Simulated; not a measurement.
## B on Pt(111): change of the work function

Aim: the work function of Pt(111) at several coverages of B (top site), and the dipole that each adsorbate carries.

Program: an electronic-structure code. Level of theory: plane-wave DFT, LDA, built-in PAW, in the first sound run; inputs show where later runs differ. Results are calculated unless marked as measured.

Most raw output is cut from this account.

## Step 1: Set-up

The cell holds 4 atoms: 4 Pt. Cell: a = 2.772 Å, b = 2.772 Å, c = 24.790 Å, α = 90.0°, β = 90.0°, γ = 60.0°. Vacuum lies along c.

## Step 2: The clean slab

The bare slab comes first, as the zero from which every change is counted. The two lowest layers are held at bulk places and the upper ones relax. The dipole correction removes the false field that a one-sided slab makes across the periodic vacuum, so each face gets a flat vacuum level of its own.

Input file input.yaml:

```yaml
crystal:
  lattice:
    - [2.7718585823, 0.0, 0.0]
    - [1.3859292911, 2.4004999479, 0.0]
    - [0.0, 0.0, 24.7896391657]
  atoms:
    - { symbol: Pt, position: [0.0, 0.0, 0.3630549013] }
    - { symbol: Pt, position: [0.3333333333, 0.3333333333, 0.4543516338] }
    - { symbol: Pt, position: [0.6666666667, 0.6666666667, 0.5456483662] }
    - { symbol: Pt, position: [0.0, 0.0, 0.6369450987] }
kpoints:
  mp_grid: { grid: [12, 12, 1] }
hamiltonian:
  xc: lda
scf:
  occupations: { method: fermi_dirac, width: 0.1 }
  convergence: { dr2_threshold: 1.0e-08 }
efield:
  axis: 3
  dipole_correction: true
  ramp_position: 0.97
  ramp_width: 0.06
relax:
  f_tol: 0.02
  max_steps: 60
  constraints: [{ sites: [0, 1] }]
output:
  write_potential: true
  write_density: true
  volumetric_format: npy
```

Started as:

```sh
dft run input.yaml --threads 4 --pin off --max-ram 12288MiB --backend cpu --events-out ev --progress --plain --runs-dir out
```

Run time: 18 s. Hardware: 4 threads of Arm Neoverse V1, shared host; peak memory 0.51 GiB; 66 s of CPU time.

Step by step:

```tsv
step	energy less that of the first step (eV)	largest force component (eV/Å)
1	0.0000	0.2075
2	0.0041	0.3036
3	-0.0148	0.0349
4	-0.0149	0.0015
```

Relaxation step 2 was tried and not accepted.

Forces are held to the 6 operations that the run works with; a distortion that breaks them can't arise in this run.

The atoms that moved most (Å):

```tsv
atom	dx	dy	dz	length
Pt4	0.000	0.000	-0.086	0.086
Pt3	0.000	0.000	-0.058	0.058
```

Numbers from this step:

| Item | Value |
| --- | --- |
| energy at zero smearing | -48978.2852 eV |
| work function, upper face | 6.016 eV |
| dipole along the normal | 3.90e-4 e·Å |

Running mean over 2.263 Å of the planar mean; the ramp of the sawtooth is left out. The electron's electrostatic potential energy less the Fermi level by z:

z (Å), electron's electrostatic potential energy less the Fermi level (eV) and a bar from the least value:
```
      3.5        6.0 ##############################
      4.0        6.0 ##############################
      4.5        6.0 ##############################
      5.0        6.0 ##############################
      5.5        6.0 ##############################
      6.0        6.0 ##############################
      6.5        5.8 ##############################
      7.0        5.0 ############################
      7.5        1.5 #######################
      8.0       -4.7 #############
      8.5       -9.7 #####
      9.0      -11.4 ##
      9.5      -11.7 ##
     10.0      -11.9 ##
     10.5      -11.9 #
     11.0      -12.1 #
     11.5      -12.3 #
     12.0      -12.7 
     12.5      -12.8 
     13.0      -12.5 #
     13.5      -12.2 #
     14.0      -12.2 #
     14.5      -12.3 #
     15.0      -12.1 #
     15.5      -11.7 ##
     16.0      -10.8 ###
     16.5       -7.2 #########
     17.0       -0.9 ###################
     17.5        4.0 ###########################
     18.0        5.6 #############################
     18.5        5.9 ##############################
     19.0        6.0 ##############################
     19.5        6.0 ##############################
     20.0        6.0 ##############################
     20.5        6.0 ##############################
     21.0        6.0 ##############################
     21.5        6.0 ##############################
```

The relaxation took 4 steps and lowered the energy by 0.015 eV; the largest force on the free atoms ends at 0.0015 eV/Å.

The work function of the upper face is 6.02 eV.

## Step 3: The covered slab, k-mesh 4×4×1, coverage 0.111 ML

System of this step: BPt36 (B/Pt(111)). The cell holds 37 atoms: 36 Pt and 1 B. Cell: a = 8.316 Å, b = 8.316 Å, c = 26.904 Å, α = 90.0°, β = 90.0°, γ = 60.0°. Vacuum lies along c.

The clean slab as it ended is repeated in the plane and the adsorbate is set on one face; the cell's size fixes the coverage, and the k-mesh shrinks with it to keep the sampling density about even. Adsorbate and upper layers relax, since the dipole depends on the height.

Input file input.yaml:

```yaml
crystal:
  lattice:
    - [8.3155757468, 1.0e-10, 0.0]
    - [4.1577878733, 7.2014998438, 0.0]
    - [0.0, 0.0, 26.903587743]
  atoms:
    - { symbol: Pt, position: [0.0, 0.0, 0.3345278736] }
    - { symbol: Pt, position: [0.1111111111, 0.1111111111, 0.4186509682] }
    - { symbol: Pt, position: [0.2222222222, 0.2222222222, 0.5006147915] }
    - { symbol: Pt, position: [0.0, 0.0, 0.5836986462] }
    - { symbol: Pt, position: [0.0, 0.3333333333, 0.3345278736] }
    - { symbol: Pt, position: [0.1111111111, 0.4444444444, 0.4186509682] }
    - { symbol: Pt, position: [0.2222222222, 0.5555555556, 0.5006147915] }
    - { symbol: Pt, position: [0.0, 0.3333333333, 0.5836986462] }
    - { symbol: Pt, position: [0.0, 0.6666666667, 0.3345278736] }
    - { symbol: Pt, position: [0.1111111111, 0.7777777778, 0.4186509682] }
    - { symbol: Pt, position: [0.2222222222, 0.8888888889, 0.5006147915] }
    - { symbol: Pt, position: [0.0, 0.6666666667, 0.5836986462] }
    - { symbol: Pt, position: [0.3333333333, 0.0, 0.3345278736] }
    - { symbol: Pt, position: [0.4444444444, 0.1111111111, 0.4186509682] }
    - { symbol: Pt, position: [0.5555555556, 0.2222222222, 0.5006147915] }
    - { symbol: Pt, position: [0.3333333333, 0.0, 0.5836986462] }
    - { symbol: Pt, position: [0.3333333333, 0.3333333333, 0.3345278736] }
    - { symbol: Pt, position: [0.4444444444, 0.4444444444, 0.4186509682] }
    - { symbol: Pt, position: [0.5555555556, 0.5555555556, 0.5006147915] }
    - { symbol: Pt, position: [0.3333333333, 0.3333333333, 0.5836986462] }
    - { symbol: Pt, position: [0.3333333333, 0.6666666667, 0.3345278736] }
    - { symbol: Pt, position: [0.4444444444, 0.7777777778, 0.4186509682] }
    - { symbol: Pt, position: [0.5555555556, 0.8888888889, 0.5006147915] }
    - { symbol: Pt, position: [0.3333333333, 0.6666666667, 0.5836986462] }
    - { symbol: Pt, position: [0.6666666667, 0.0, 0.3345278736] }
    - { symbol: Pt, position: [0.7777777778, 0.1111111111, 0.4186509682] }
    - { symbol: Pt, position: [0.8888888889, 0.2222222222, 0.5006147915] }
    - { symbol: Pt, position: [0.6666666667, 0.0, 0.5836986462] }
    - { symbol: Pt, position: [0.6666666667, 0.3333333333, 0.3345278736] }
    - { symbol: Pt, position: [0.7777777778, 0.4444444444, 0.4186509682] }
    - { symbol: Pt, position: [0.8888888889, 0.5555555556, 0.5006147915] }
    - { symbol: Pt, position: [0.6666666667, 0.3333333333, 0.5836986462] }
    - { symbol: Pt, position: [0.6666666667, 0.6666666667, 0.3345278736] }
    - { symbol: Pt, position: [0.7777777778, 0.7777777778, 0.4186509682] }
    - { symbol: Pt, position: [0.8888888889, 0.8888888889, 0.5006147915] }
    - { symbol: Pt, position: [0.6666666667, 0.6666666667, 0.5836986462] }
    - { symbol: B, position: [0.0, 0.0, 0.6654721264] }
kpoints:
  mp_grid: { grid: [4, 4, 1] }
hamiltonian:
  xc: lda
scf:
  occupations: { method: fermi_dirac, width: 0.1 }
  convergence: { dr2_threshold: 1.0e-08 }
efield:
  axis: 3
  dipole_correction: true
  ramp_position: 0.97
  ramp_width: 0.06
relax:
  f_tol: 0.02
  max_steps: 60
  constraints:
    - { sites: [0, 1, 4, 5, 8, 9, 12, 13, 16, 17, 20, 21, 24, 25, 28, 29, 32, 33] }
output:
  bader: true
  write_potential: true
  write_density: true
  volumetric_format: npy
```

Elapsed: 16 min, on 4 threads; peak memory 10 GiB.

Relaxation path:

```tsv
step	energy less that of the first step (eV)	largest force component (eV/Å)
1	0.0000	3.5284
2	-0.8527	1.2673
3	-0.8642	1.2738
4	-0.8968	0.0867
5	-0.8982	0.0040
```

The run keeps the 6 symmetry operations that it works with, so distortions that break them were not tested.

The atoms that moved most (Å):

```tsv
atom	dx	dy	dz	length
Pt4	0.000	0.000	0.189	0.189
B37	0.000	0.000	-0.188	0.188
Pt35	0.016	0.009	0.026	0.032
Pt27	0.000	-0.019	0.026	0.032
Pt11	-0.016	0.009	0.026	0.032
Pt12	-0.009	-0.015	0.002	0.017
Pt24	0.009	-0.015	0.002	0.017
Pt16	0.017	0.000	0.002	0.017
```

The relaxed structure:

```xyz
37
Lattice="8.3156 0.0000 0.0000 4.1578 7.2015 0.0000 0.0000 0.0000 26.9036" Properties=species:S:1:pos:R:3
Pt    0.0000    0.0000    9.0000
Pt    1.3859    0.8002   11.2632
Pt    2.7694    1.5989   13.4683
Pt    0.0000    0.0000   15.8928
Pt    1.3859    2.4005    9.0000
Pt    2.7719    3.2007   11.2632
Pt    4.1578    4.0036   13.4683
Pt    1.3947    2.4154   15.7054
Pt    2.7719    4.8010    9.0000
Pt    4.1578    5.6012   11.2632
Pt    5.5273    6.4108   13.4942
Pt    2.7633    4.7860   15.7054
Pt    2.7719    0.0000    9.0000
Pt    4.1578    0.8002   11.2632
Pt    5.5461    1.5989   13.4683
Pt    2.7892    0.0001   15.7054
Pt    4.1578    2.4005    9.0000
Pt    5.5437    3.2007   11.2632
Pt    6.9302    4.0012   13.4605
Pt    4.1578    2.4005   15.6999
Pt    5.5437    4.8010    9.0000
Pt    6.9296    5.6012   11.2632
Pt    8.3156    6.4007   13.4605
Pt    5.5523    4.7860   15.7054
Pt    5.5437    0.0000    9.0000
Pt    6.9296    0.8002   11.2632
Pt    8.3156    1.5813   13.4942
Pt    5.5264    0.0001   15.7054
Pt    6.9296    2.4005    9.0000
Pt    8.3156    3.2007   11.2632
Pt    9.7009    4.0012   13.4605
Pt    6.9209    2.4154   15.7054
Pt    8.3156    4.8010    9.0000
Pt    9.7015    5.6012   11.2632
Pt   11.1039    6.4108   13.4942
Pt    8.3156    4.8010   15.7002
B     0.0000    0.0000   17.7158
```

This step gave:

```
energy at zero smearing        : -440952.2209 eV
work function, upper face      : 5.920 eV
work function, lower face      : 6.039 eV
dipole along the normal        : 0.03912 e·Å
step between the vacuum levels : -0.1182 eV
```

Running mean over 2.263 Å of the planar mean; the ramp of the sawtooth is left out. Table of electron's electrostatic potential energy less the Fermi level by z:

```tsv
z (Å)	electron's electrostatic potential energy less the Fermi level (eV)
3.5	6.04
4.0	6.04
4.5	6.04
5.0	6.04
5.5	6.03
6.0	5.98
6.5	5.79
7.0	4.96
7.5	1.54
8.0	-4.70
8.5	-9.76
9.0	-11.4
9.5	-11.7
10.0	-11.9
10.5	-11.9
11.0	-12.1
11.5	-12.2
12.0	-12.6
12.5	-12.7
13.0	-12.4
13.5	-12.2
14.0	-12.1
14.5	-12.1
15.0	-12.0
15.5	-11.7
16.0	-11.0
16.5	-7.76
17.0	-1.88
17.5	2.97
18.0	4.62
18.5	5.12
19.0	5.54
19.5	5.81
20.0	5.89
20.5	5.91
21.0	5.92
21.5	5.92
22.0	5.92
22.5	5.92
23.0	5.92
23.5	5.92
```

The relaxation took 5 steps and lowered the energy by 0.90 eV; the largest force on the free atoms ends at 0.0040 eV/Å.

The covered face has 5.92 eV, -0.10 eV against the clean one; the bare back face has moved by +0.01 eV, a measure of how thin the slab is.

## Step 4: The covered slab, k-mesh 6×6×1, coverage 0.25 ML

System of this step: BPt16 (B/Pt(111)). The cell holds 17 atoms: 16 Pt and 1 B. Cell: a = 5.544 Å, b = 5.544 Å, c = 26.904 Å, α = 90.0°, β = 90.0°, γ = 60.0°. Vacuum lies along c.

Another coverage, to see how the dipoles act on each other as their distance changes.

Input file input.yaml:

```yaml
crystal:
  lattice:
    - [5.5437171645, 1.0e-10, 0.0]
    - [2.7718585822, 4.8009998959, 0.0]
    - [0.0, 0.0, 26.903587743]
  atoms:
    - { symbol: Pt, position: [0.0, 0.0, 0.3345278736] }
    - { symbol: Pt, position: [0.1666666667, 0.1666666667, 0.4186509682] }
    - { symbol: Pt, position: [0.3333333333, 0.3333333333, 0.5006147915] }
    - { symbol: Pt, position: [0.0, 0.0, 0.5836986462] }
    - { symbol: Pt, position: [0.0, 0.5, 0.3345278736] }
    - { symbol: Pt, position: [0.1666666667, 0.6666666667, 0.4186509682] }
    - { symbol: Pt, position: [0.3333333333, 0.8333333333, 0.5006147915] }
    - { symbol: Pt, position: [0.0, 0.5, 0.5836986462] }
    - { symbol: Pt, position: [0.5, 0.0, 0.3345278736] }
    - { symbol: Pt, position: [0.6666666667, 0.1666666667, 0.4186509682] }
    - { symbol: Pt, position: [0.8333333333, 0.3333333333, 0.5006147915] }
    - { symbol: Pt, position: [0.5, 0.0, 0.5836986462] }
    - { symbol: Pt, position: [0.5, 0.5, 0.3345278736] }
    - { symbol: Pt, position: [0.6666666667, 0.6666666667, 0.4186509682] }
    - { symbol: Pt, position: [0.8333333333, 0.8333333333, 0.5006147915] }
    - { symbol: Pt, position: [0.5, 0.5, 0.5836986462] }
    - { symbol: B, position: [0.0, 0.0, 0.6654721264] }
kpoints:
  mp_grid: { grid: [6, 6, 1] }
hamiltonian:
  xc: lda
scf:
  occupations: { method: fermi_dirac, width: 0.1 }
  convergence: { dr2_threshold: 1.0e-08 }
efield:
  axis: 3
  dipole_correction: true
  ramp_position: 0.97
  ramp_width: 0.06
relax:
  f_tol: 0.02
  max_steps: 60
  constraints: [{ sites: [0, 1, 4, 5, 8, 9, 12, 13] }]
output:
  bader: true
  dos: { projected: true, e_range: [-8, 4] }
  write_potential: true
  write_density: true
  volumetric_format: npy
  elf: true
```

Elapsed: 3.2 min, on 4 threads; peak memory 2.9 GiB; 13 min of CPU time.

Relaxation path:

```tsv
step	energy less that of the first step (eV)	largest force component (eV/Å)
1	0.0000	3.5485
2	-0.8469	1.2720
3	-0.8594	1.1927
4	-0.8893	0.0789
5	-0.8904	0.0045
```

Forces are held to the 6 operations that the run works with; a distortion that breaks them can't arise in this run.

The atoms that moved most (Å):

```tsv
atom	dx	dy	dz	length
B17	0.000	0.000	-0.197	0.197
Pt4	0.000	0.000	0.180	0.180
Pt15	0.011	0.007	0.015	0.020
Pt11	0.000	-0.013	0.015	0.020
Pt7	-0.011	0.007	0.015	0.020
```

Final coordinates:

```xyz
17
Lattice="5.5437 0.0000 0.0000 2.7719 4.8010 0.0000 0.0000 0.0000 26.9036" Properties=species:S:1:pos:R:3
Pt    0.0000    0.0000    9.0000
Pt    1.3859    0.8002   11.2632
Pt    2.7719    1.6003   13.4712
Pt    0.0000    0.0000   15.8837
Pt    1.3859    2.4005    9.0000
Pt    2.7719    3.2007   11.2632
Pt    4.1463    4.0075   13.4833
Pt    1.3850    2.4010   15.7040
Pt    2.7719    0.0000    9.0000
Pt    4.1578    0.8002   11.2632
Pt    5.5437    1.5871   13.4833
Pt    2.7719   -0.0010   15.7040
Pt    4.1578    2.4005    9.0000
Pt    5.5437    3.2007   11.2632
Pt    6.9411    4.0075   13.4833
Pt    4.1587    2.4010   15.7040
B     0.0000    0.0000   17.7068
```

This step gave:

| Property | Result |
| --- | --- |
| energy at zero smearing | -196060.7872 eV |
| work function, upper face | 5.853 eV |
| dipole along the normal | 0.02732 e·Å |
| step between the vacuum levels | -0.1858 eV |

The density of states has structure finer than the step of the table below, so its rows give means over 0.25 eV, whole bins alone (the curve runs from -8 to 1.98 eV). Peaks (eV: height): -3.820: 44.1, -3.700: 44.7, -3.580: 42.7, -3.160: 42.7, -2.950: 63.1, -2.290: 61.1, -1.740: 53.7.

Table of density of states by energy, zero at the Fermi level; means over each step:

energy (eV), density of states (states/eV a cell) and a bar:
```
    -7.75        3.3 
    -7.50        3.0 
    -7.25        7.1 ####
    -7.00       10.1 #######
    -6.75       12.7 #########
    -6.50       12.9 #########
    -6.25       18.8 ###############
    -6.00       21.8 ##################
    -5.75       21.9 ##################
    -5.50       17.9 ##############
    -5.25       15.9 ############
    -5.00       18.7 ###############
    -4.75       15.7 ############
    -4.50       21.4 #################
    -4.25       18.0 ##############
    -4.00       22.9 ###################
    -3.75       29.7 #########################
    -3.50       30.0 ##########################
    -3.25       34.5 ##############################
    -3.00       29.8 #########################
    -2.75       22.0 ##################
    -2.50       20.2 ################
    -2.25       26.2 ######################
    -2.00       19.1 ###############
    -1.75       28.4 ########################
    -1.50       21.5 ##################
    -1.25       24.7 #####################
    -1.00       26.4 ######################
    -0.75       23.5 ###################
    -0.50       25.4 #####################
    -0.25       28.0 ########################
     0.00       28.4 ########################
     0.25       19.4 ################
     0.50        8.8 #####
     0.75        5.6 ##
     1.00        3.5 
     1.25        5.4 ##
     1.50        6.5 ###
     1.75        6.3 ###
```

Projected DOS per atom over height of the atomic layer and energy from the Fermi level. Layers: Pt4 Pt4 Pt4 Pt4 B from below.

Ten even steps from '0' (0.08 states/eV) to '9' (2.34 states/eV), each cell a mean:
```
00003
00003
10001
32321
68751
75553
75474
74461
63450
65460
83351
96771
78881
45561
45540
45450
34440
47650
15520
13411
01101
00001
```
Columns: height of the atomic layer (Å) from 9 to 17.7 (not evenly spaced); rows upwards: energy from the Fermi level (eV) from -7.96 to 1.95.

Electrostatic potential energy in the ca plane at fractional y = 0.000, with atoms of Pt and B within 0.2 Å of it. With pseudopotentials it is smooth inside the atoms' cores, unlike the true potential.

Values in eV, 8 rows by 16 columns, each cell a mean:
```
-53  -2   2   5   2   4 -25 -51 -17 -18   9  10  10  10  10  10
 -3   3 -17  -1 -15  -5   2  -2   6   6   9  10  10  10  10  10
-14   3 -11   1  -9  -2  -6  -9   8   9  10  10  10  10  10  10
-62  -4   4   6   5   4 -43 -51   5  10  10  10  10  10  10  10
-53  -2   2   6   3   3 -34 -42   6  10  10  10  10  10  10  10
 -3   3 -17  -1 -14  -5   1  -1   8   9  10  10  10  10  10  10
-14   3 -11   1  -9  -2  -3 -13   2   3   9  10  10  10  10  10
-62  -4   4   6   5   5 -32 -60 -26 -28   8  10  10  10  10  10
```
Columns run along c (16.0 Å, from fractional 0.33 to 0.92 of the cell; values clipped at the 3rd and 97th percentile), rows up along a (5.5 Å). Atoms in or near the plane, at fractional coordinates: Pt at (0.33, 0.00), Pt at (0.59, 0.00), Pt at (0.33, 0.50), Pt at (0.58, 0.50), B at (0.66, 0.00).

Valence density in the ca plane at fractional y = 0.000, with atoms of Pt and B within 0.2 Å of it. It is the smooth field of the valence electrons, not physical close to the nuclei.

Ten steps, logarithmic in the rise over the least value, from '0' (0 e/Å³) to '9' (11 e/Å³), each cell a mean:
```
99853222221222222589985433321000000000000000
77632334322334322467764333210000000000000000
44322455433455432234432221100000000000000000
33223466533456532233321110000000000000000000
44322455433355432344431100000000000000000000
77632333322333333577742100000000000000000000
99853222221222224799963100000000000000000000
99853222211222224799973100000000000000000000
88743233222233323688852100000000000000000000
66432344432344433456532100000000000000000000
33323456433456532233321100000000000000000000
33323455433456532233322111100000000000000000
66432344432344432356643322210000000000000000
88743233222233322478875433321000000000000000
99853222211222223589985533421000000000000000
```
Columns run along c (16.0 Å, from fractional 0.33 to 0.92 of the cell), rows up along a (5.5 Å). Atoms in or near the plane, at fractional coordinates: Pt at (0.33, 0.00), Pt at (0.59, 0.00), Pt at (0.33, 0.50), Pt at (0.58, 0.50), B at (0.66, 0.00).

ELF in the ca plane at fractional y = 0.000, with atoms of Pt and B within 0.2 Å of it. It is the smooth field of the valence electrons, not physical close to the nuclei.

Values, 8 rows by 16 columns, each cell a mean:
```
0.60 0.29 0.25 0.19 0.24 0.24 0.40 0.57 0.55 0.75 0.98 0.84 0.22 0.00 0.00 0.00
0.30 0.24 0.39 0.28 0.36 0.32 0.25 0.31 0.40 0.72 0.85 0.55 0.07 0.00 0.00 0.00
0.36 0.25 0.34 0.26 0.32 0.28 0.32 0.34 0.14 0.11 0.17 0.06 0.00 0.00 0.00 0.00
0.64 0.31 0.24 0.17 0.22 0.24 0.54 0.59 0.22 0.03 0.00 0.00 0.00 0.00 0.00 0.00
0.60 0.29 0.25 0.19 0.24 0.25 0.50 0.54 0.20 0.03 0.01 0.00 0.00 0.00 0.00 0.00
0.30 0.24 0.39 0.28 0.35 0.31 0.27 0.29 0.16 0.25 0.37 0.16 0.01 0.00 0.00 0.00
0.36 0.25 0.34 0.26 0.33 0.29 0.28 0.36 0.50 0.81 0.93 0.68 0.11 0.00 0.00 0.00
0.64 0.31 0.24 0.16 0.23 0.23 0.44 0.62 0.52 0.68 0.98 0.86 0.24 0.00 0.00 0.00
```
Columns run along c (16.0 Å, from fractional 0.33 to 0.92 of the cell), rows up along a (5.5 Å). Atoms in or near the plane, at fractional coordinates: Pt at (0.33, 0.00), Pt at (0.59, 0.00), Pt at (0.33, 0.50), Pt at (0.58, 0.50), B at (0.66, 0.00).

The relaxation took 5 steps and lowered the energy by 0.89 eV; the largest force on the free atoms ends at 0.0045 eV/Å.

By hand: a sheet of dipoles makes a step −p/(ε₀A) in the electron's potential. With e/ε₀ = 180.95 V·Å, p = 0.02732 e·Å and A = 26.62 Å², that is −180.95 × (0.02732) / 26.62 = -0.186 eV, and the two vacuum levels of the run differ by -0.186 eV.

The covered face has 5.85 eV, -0.16 eV against the clean one; the bare back face has moved by +0.01 eV, a measure of how thin the slab is.

[end of part 1 of 2]

[Logs are printed without paths, hosts, clocks, repeated set-up lines and the standing remarks that a program may print on its own settings, such as how far it seeks lower states.]

[Hosts, paths, dates, database ids (printed as entryN), source tags and the programs' standing remarks are cut or masked in the printed files.]

[Maps of the electrostatic potential energy from the program leave out the sawtooth potential of an applied field or a dipole correction, so their vacuum need not be flat; planar profiles and work functions include it.]

[The density of states shown here was stored with 400 of the rows of the run's finer table, so its peaks can read low, often by over a quarter, or be missed, and its means over a window can be off by a tenth or more.]
